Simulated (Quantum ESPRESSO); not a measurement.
# Ba2YCu3O6: parallel and opposed starts

A self-consistent run ends on one state, which hangs on the start. Several orders of Ba2YCu3O6 are started in Quantum ESPRESSO and their energies compared.

Method: LDA with U = 6 eV on Cu d (ortho-atomic projectors); plane waves with GBRV 1.5 LDA potentials, no spin-orbit coupling, in Quantum ESPRESSO 7.5.

## Step 1: Set-up

It takes space group P4/mmm (No. 123, tetragonal). The conventional cell has a = 3.865 Å, b = 3.865 Å, c = 11.852 Å, α = 90.00°, β = 90.00°, γ = 90.00°. Ba has 8 O at 2.78 to 2.92 Å nearest. Nearest to Y lie 8 O at 2.40 Å. Nearest to Cu lie 2 O at 1.80 Å. Cu has 4 O at 1.94 Å nearest. Nearest to O lie 2 Cu at 1.94 Å and 2 Y at 2.40 Å and 2 Ba at 2.92 Å. Nearest to O lie 2 Cu at 1.80 to 2.47 Å and 4 Ba at 2.78 Å. Farther neighbours and most contacts between anions are not listed.

The cell comes from the Crystallography Open Database.

## Step 2: Run 1 (ferro +++)

The signs are those of the starting moments on the seeded atoms, the atoms that are given a moment.

File pw.in:

```
&CONTROL
  calculation = 'scf'
  prefix = 'pwscf'
  outdir = './tmp'
  pseudo_dir = './pseudo'
  disk_io = 'nowf'
/
&SYSTEM
  ibrav = 0
  celldm(1) = 8
  nat = 12
  ntyp = 4
  ecutwfc = 40
  ecutrho = 280
  nbnd = 80
  occupations = 'smearing'
  smearing = 'fd'
  degauss = 0.00367493
  nspin = 2
  starting_magnetization(1) = 0
  starting_magnetization(2) = 0
  starting_magnetization(3) = 0.0526
  starting_magnetization(4) = 0
/
&ELECTRONS
  conv_thr = 2.4d-08
  electron_maxstep = 150
  mixing_beta = 0.3
/
ATOMIC_SPECIES
Ba    137.3270 ba_lda_v1.uspp.F.UPF
Y      88.9058 y_lda_v1.4.uspp.F.UPF
Cu     63.5460 cu_lda_v1.2.uspp.F.UPF
O      15.9990 o_lda_v1.2.uspp.F.UPF
CELL_PARAMETERS alat
   0.9129739339598    0.0000000000000    0.0000000000000
   0.0000000000000    0.9129739339598    0.0000000000000
   0.0000000000000    0.0000000000000    2.7996292536331
ATOMIC_POSITIONS crystal
Ba      0.5000000000    0.5000000000    0.1951000000
Ba      0.5000000000    0.5000000000    0.8049000000
Y       0.5000000000    0.5000000000    0.5000000000
Cu      0.0000000000    0.0000000000    0.0000000000
Cu      0.0000000000    0.0000000000    0.3609000000
Cu      0.0000000000    0.0000000000    0.6391000000
O       0.5000000000    0.0000000000    0.3793000000
O       0.0000000000    0.5000000000    0.3793000000
O       0.5000000000    0.0000000000    0.6207000000
O       0.0000000000    0.5000000000    0.6207000000
O       0.0000000000    0.0000000000    0.1521000000
O       0.0000000000    0.0000000000    0.8479000000
K_POINTS automatic
6 6 2 0 0 0
HUBBARD {ortho-atomic}
U Cu-3d 6.0000
```

On the command line:

```
$ OMP_NUM_THREADS=1 mpirun -n 4 pw.x -nk 4 -in pw.in > pw.out
```

The program printed:

```text
Program PWSCF v.7.5 starts

     Message from routine setup:
     using ibrav=0 with symmetry is DISCOURAGED, use correct ibrav instead

     K-points division:     npool     =       4
     Subspace diagonalization in iterative solution of the eigenvalue problem:

     G-vector sticks info
     --------------------
     sticks:   dense  smooth     PW     G-vecs:    dense   smooth      PW
     Sum        1201     673    213                94607    40883    6757

     Using Slab Decomposition

     bravais-lattice index     =            0
     lattice parameter (alat)  =       8.0000  a.u.
     unit-cell volume          =    1194.7781 (a.u.)^3
     number of atoms/cell      =           12
     number of atomic types    =            4
     number of electrons       =       124.00
     number of Kohn-Sham states=           80
     kinetic-energy cutoff     =      40.0000  Ry
     charge density cutoff     =     280.0000  Ry
     scf convergence threshold =      2.4E-08
     mixing beta               =       0.3000
     number of iterations used =            8  plain     mixing
     Exchange-correlation= SLA  PZ   NOGX NOGC
                           (   1   1   0   0   0   0   0)
     Hubbard projectors: ortho-atomic
     Hubbard parameters of DFT+U (Dudarev formulation) in eV:
     U(Cu-3d) =  6.0000

     Internal variables: lda_plus_u =T, lda_plus_u_kind = 0

     Internal variables: orbital_resolved =F, hub_pot_fix =F, apply_U = F

     celldm(1)=   8.000000  celldm(2)=   0.000000  celldm(3)=   0.000000
     celldm(4)=   0.000000  celldm(5)=   0.000000  celldm(6)=   0.000000

     crystal axes: (cart. coord. in units of alat)
               a(1) = (   0.912974   0.000000   0.000000 )
               a(2) = (   0.000000   0.912974   0.000000 )
               a(3) = (   0.000000   0.000000   2.799629 )

     reciprocal axes: (cart. coord. in units 2 pi/alat)
               b(1) = (  1.095322  0.000000  0.000000 )
               b(2) = (  0.000000  1.095322  0.000000 )
               b(3) = (  0.000000  0.000000  0.357190 )

     PseudoPot. # 1 for Ba read from file:
     ba_lda_v1.uspp.F.UPF
     Pseudo is Ultrasoft + core correction, Zval = 10.0
     Generated by new atomic code, or converted to UPF format
     Using radial grid of  907 points,  7 beta functions with:
                l(1) =   0
                l(2) =   0
                l(3) =   1
                l(4) =   1
                l(5) =   2
                l(6) =   2
                l(7) =   3
     Q(r) pseudized with  6 coefficients,  rinner =    1.700   1.700   1.700
                                                       1.700   1.700   1.700
                                                       1.700

     PseudoPot. # 2 for Y  read from file:
     y_lda_v1.4.uspp.F.UPF
     Pseudo is Ultrasoft + core correction, Zval = 11.0
     Generated by new atomic code, or converted to UPF format
     Using radial grid of  885 points,  6 beta functions with:
                l(1) =   0
                l(2) =   0
                l(3) =   1
                l(4) =   1
                l(5) =   2
                l(6) =   2
     Q(r) pseudized with  8 coefficients,  rinner =    1.200   1.200   1.200
                                                       1.200   1.200

     PseudoPot. # 3 for Cu read from file:
     cu_lda_v1.2.uspp.F.UPF
     Pseudo is Ultrasoft + core correction, Zval = 19.0
     Generated by new atomic code, or converted to UPF format
     Using radial grid of  867 points,  6 beta functions with:
                l(1) =   0
                l(2) =   0
                l(3) =   1
                l(4) =   1
                l(5) =   2
                l(6) =   2
     Q(r) pseudized with  8 coefficients,  rinner =    1.150   1.150   1.150
                                                       1.150   1.150

     PseudoPot. # 4 for O  read from file:
     o_lda_v1.2.uspp.F.UPF
     Pseudo is Ultrasoft + core correction, Zval =  6.0
     Generated by new atomic code, or converted to UPF format
     Using radial grid of  737 points,  5 beta functions with:
                l(1) =   0
                l(2) =   0
                l(3) =   1
                l(4) =   1
                l(5) =   2
     Q(r) pseudized with  8 coefficients,  rinner =    0.900   0.900   0.900
                                                       0.900   0.900

     atomic species   valence    mass     pseudopotential
     Ba               10.00   137.32700     Ba( 1.00)
     Y                11.00    88.90580     Y ( 1.00)
     Cu               19.00    63.54600     Cu( 1.00)
     O                 6.00    15.99900     O ( 1.00)

     Starting magnetic structure
     atomic species   magnetization
     Ba              0.000
     Y               0.000
     Cu              0.053
     O               0.000

     16 Sym. Ops., with inversion, found

   Cartesian axes

     site n.     atom                  positions (alat units)
         1        Ba     tau(   1) = (   0.4564870   0.4564870   0.5462077  )
         2        Ba     tau(   2) = (   0.4564870   0.4564870   2.2534216  )
         3        Y      tau(   3) = (   0.4564870   0.4564870   1.3998146  )
         4        Cu     tau(   4) = (   0.0000000   0.0000000   0.0000000  )
         5        Cu     tau(   5) = (   0.0000000   0.0000000   1.0103862  )
         6        Cu     tau(   6) = (   0.0000000   0.0000000   1.7892431  )
         7        O      tau(   7) = (   0.4564870   0.0000000   1.0618994  )
         8        O      tau(   8) = (   0.0000000   0.4564870   1.0618994  )
         9        O      tau(   9) = (   0.4564870   0.0000000   1.7377299  )
        10        O      tau(  10) = (   0.0000000   0.4564870   1.7377299  )
        11        O      tau(  11) = (   0.0000000   0.0000000   0.4258236  )
        12        O      tau(  12) = (   0.0000000   0.0000000   2.3738056  )

     number of k points=    20  Fermi-Dirac smearing, width (Ry)=  0.0037
                       cart. coord. in units 2pi/alat
        k(    1) = (   0.0000000   0.0000000   0.0000000), wk =   0.0138889
        k(    2) = (   0.0000000   0.0000000  -0.1785951), wk =   0.0138889
        k(    3) = (   0.0000000   0.1825536   0.0000000), wk =   0.0555556
        k(    4) = (   0.0000000   0.1825536  -0.1785951), wk =   0.0555556
        k(    5) = (   0.0000000   0.3651072   0.0000000), wk =   0.0555556
        [... 15 further k-points ...]

     Dense  grid:    94607 G-vectors     FFT dimensions: (  40,  40, 120)

     Smooth grid:    40883 G-vectors     FFT dimensions: (  30,  30,  96)

     Check: negative core charge=   -0.000002
     Generating pointlists ...
     new r_m :   0.2709 (alat units)  2.1671 (a.u.) for type    1
     new r_m :   0.2343 (alat units)  1.8742 (a.u.) for type    2
     new r_m :   0.1757 (alat units)  1.4052 (a.u.) for type    3
     new r_m :   0.1757 (alat units)  1.4052 (a.u.) for type    4

     Initial potential from superposition of free atoms

     starting charge     120.9708, renormalised to     124.0000

     negative rho (up, down):  1.004E-01 1.004E-01

     STARTING HUBBARD OCCUPATIONS:

     =================== HUBBARD OCCUPATIONS ===================
     ------------------------ ATOM    4 ------------------------
     Tr[ns(  4)] (up, down, total) =   5.00000  3.00000  8.00000
     Atomic magnetic moment for atom   4 =   2.00000
     [... lines left out ...]
     ------------------------ ATOM    5 ------------------------
     Tr[ns(  5)] (up, down, total) =   5.00000  3.00000  8.00000
     Atomic magnetic moment for atom   5 =   2.00000
     [... lines left out ...]
     ------------------------ ATOM    6 ------------------------
     Tr[ns(  6)] (up, down, total) =   5.00000  3.00000  8.00000
     Atomic magnetic moment for atom   6 =   2.00000
     [... lines left out ...]
     Number of occupied Hubbard levels =   24.0000

     Atomic wfc used for Hubbard projectors are orthogonalized

     Starting wfcs are  102 randomized atomic wfcs

     Self-consistent Calculation

     iteration #  1     ecut=    40.00 Ry     beta= 0.30
     Davidson diagonalization with overlap
     ethr =  1.00E-02,  avg # of iterations =  2.4

     =================== HUBBARD OCCUPATIONS ===================
     ------------------------ ATOM    4 ------------------------
     Tr[ns(  4)] (up, down, total) =   4.86514  4.72482  9.58997
     Atomic magnetic moment for atom   4 =   0.14032
     [... lines left out ...]
     ------------------------ ATOM    5 ------------------------
     Tr[ns(  5)] (up, down, total) =   4.86300  4.24485  9.10785
     Atomic magnetic moment for atom   5 =   0.61815
     [... lines left out ...]
     ------------------------ ATOM    6 ------------------------
     Tr[ns(  6)] (up, down, total) =   4.86300  4.24485  9.10785
     Atomic magnetic moment for atom   6 =   0.61815
     [... lines left out ...]
     Number of occupied Hubbard levels =   27.8057

     negative rho (up, down):  9.687E-02 9.685E-02

     total energy              =   -1638.10915672 Ry
     estimated scf accuracy    <       1.67879421 Ry

     total magnetization       =     1.44 Bohr mag/cell
     absolute magnetization    =     2.05 Bohr mag/cell

     iteration #  2     ecut=    40.00 Ry     beta= 0.30
     Davidson diagonalization with overlap
     ethr =  1.35E-03,  avg # of iterations =  3.0

     negative rho (up, down):  9.471E-02 9.467E-02

     total energy              =   -1638.36815567 Ry
     estimated scf accuracy    <       0.29290965 Ry

     total magnetization       =     1.28 Bohr mag/cell
     absolute magnetization    =     1.50 Bohr mag/cell

     iteration #  3     ecut=    40.00 Ry     beta= 0.30
     Davidson diagonalization with overlap
     ethr =  2.36E-04,  avg # of iterations =  6.0

     negative rho (up, down):  9.272E-02 9.267E-02

     total energy              =   -1638.37719902 Ry
     estimated scf accuracy    <       0.11428290 Ry

     total magnetization       =     1.16 Bohr mag/cell
     absolute magnetization    =     1.40 Bohr mag/cell

     [... further iterations left out ...]

     iteration # 12     ecut=    40.00 Ry     beta= 0.30
     Davidson diagonalization with overlap
     ethr =  3.50E-09,  avg # of iterations =  2.2

     negative rho (up, down):  8.985E-02 8.983E-02

     total energy              =   -1638.38853544 Ry
     estimated scf accuracy    <       0.00000242 Ry

     total magnetization       =     1.00 Bohr mag/cell
     absolute magnetization    =     1.04 Bohr mag/cell

     iteration # 13     ecut=    40.00 Ry     beta= 0.30
     Davidson diagonalization with overlap
     ethr =  1.95E-09,  avg # of iterations =  2.3

     negative rho (up, down):  8.986E-02 8.983E-02

     total energy              =   -1638.38853594 Ry
     estimated scf accuracy    <       0.00000014 Ry

     total magnetization       =     1.00 Bohr mag/cell
     absolute magnetization    =     1.04 Bohr mag/cell

     iteration # 14     ecut=    40.00 Ry     beta= 0.30
     Davidson diagonalization with overlap
     ethr =  1.16E-10,  avg # of iterations =  2.9

     negative rho (up, down):  8.986E-02 8.983E-02

     total energy              =   -1638.38853598 Ry
     estimated scf accuracy    <       0.00000006 Ry

     total magnetization       =     1.00 Bohr mag/cell
     absolute magnetization    =     1.04 Bohr mag/cell

     iteration # 15     ecut=    40.00 Ry     beta= 0.30
     Davidson diagonalization with overlap
     ethr =  4.49E-11,  avg # of iterations =  2.2

     negative rho (up, down):  8.985E-02 8.983E-02

     Magnetic moment per site  (integrated on atomic sphere of radius R)
     atom   1 (R=0.271)  charge=  6.6983  magn= -0.0009
     atom   2 (R=0.271)  charge=  6.6983  magn= -0.0009
     atom   3 (R=0.234)  charge=  7.5942  magn= -0.0024
     atom   4 (R=0.176)  charge= 16.1325  magn=  0.0002
     atom   5 (R=0.176)  charge= 16.0677  magn=  0.3532
     atom   6 (R=0.176)  charge= 16.0677  magn=  0.3532
     atom   7 (R=0.176)  charge=  4.9397  magn=  0.0598
     atom   8 (R=0.176)  charge=  4.9397  magn=  0.0598
     atom   9 (R=0.176)  charge=  4.9397  magn=  0.0598
     atom  10 (R=0.176)  charge=  4.9397  magn=  0.0598
     atom  11 (R=0.176)  charge=  4.9010  magn=  0.0021
     atom  12 (R=0.176)  charge=  4.9010  magn=  0.0021

     End of self-consistent calculation

     =================== HUBBARD OCCUPATIONS ===================
     ------------------------ ATOM    4 ------------------------
     Tr[ns(  4)] (up, down, total) =   4.73727  4.73710  9.47437
     Atomic magnetic moment for atom   4 =   0.00017
     [... lines left out ...]
     ------------------------ ATOM    5 ------------------------
     Tr[ns(  5)] (up, down, total) =   4.82953  4.48481  9.31434
     Atomic magnetic moment for atom   5 =   0.34472
     [... lines left out ...]
     ------------------------ ATOM    6 ------------------------
     Tr[ns(  6)] (up, down, total) =   4.82953  4.48481  9.31434
     Atomic magnetic moment for atom   6 =   0.34472
     [... lines left out ...]
     Number of occupied Hubbard levels =   28.1031

     [... lines left out ...]
     the Fermi energy is     9.7694 ev

!    total energy              =   -1638.38853601 Ry
     estimated scf accuracy    <       0.00000002 Ry
     smearing contrib. (-TS)   =      -0.00055834 Ry
     internal energy E=F+TS    =   -1638.38797768 Ry

     The total energy is F=E-TS. E is the sum of the following terms:
     one-electron contribution =   -1405.04217614 Ry
     hartree contribution      =     769.39551644 Ry
     xc contribution           =    -241.13611439 Ry
     ewald contribution        =    -761.92575079 Ry
     Hubbard energy            =       0.32054720 Ry

     total magnetization       =     1.00 Bohr mag/cell
     absolute magnetization    =     1.04 Bohr mag/cell

     convergence has been achieved in  15 iterations

=------------------------------------------------------------------------------=
   JOB DONE.
=------------------------------------------------------------------------------=
```

The job ended after 60 s (4 MPI ranks of AMD EPYC 9R45 (Zen 5), shared host; peak memory 1.1 GiB; 4 min of CPU time).

Spin moment in the atom's sphere by atom:

```tsv
atom	spin moment in the atom's sphere (μB)
Ba1	-0.001
Ba2	-0.001
Y3	-0.002
Cu4	0.000
Cu5	0.353
Cu6	0.353
O7	0.060
O8	0.060
O9	0.060
O10	0.060
O11	0.002
O12	0.002
```

Read from the output:

```
smearing term TS       : 0.007597 eV
magnetization          : 1 μB
absolute magnetization : 1.045 μB
final state            : ferromagnetic
```

The typed signs were not kept.

[end of part 1 of 3]

[Logs and program files are shortened in this print: banners, set-up blocks, solver, clock and traceback lines can be left out without a mark of their own.]

[Logs are printed without paths, hosts, clocks, repeated set-up lines and the standing remarks that a program may print on its own settings, such as how far it seeks lower states.]

[Hosts, paths, dates, database ids (printed as entryN), source tags and the programs' standing remarks are cut or masked in the printed files.]

[Where a cell is said to come from a database of computed structures, the database is the Materials Project.]
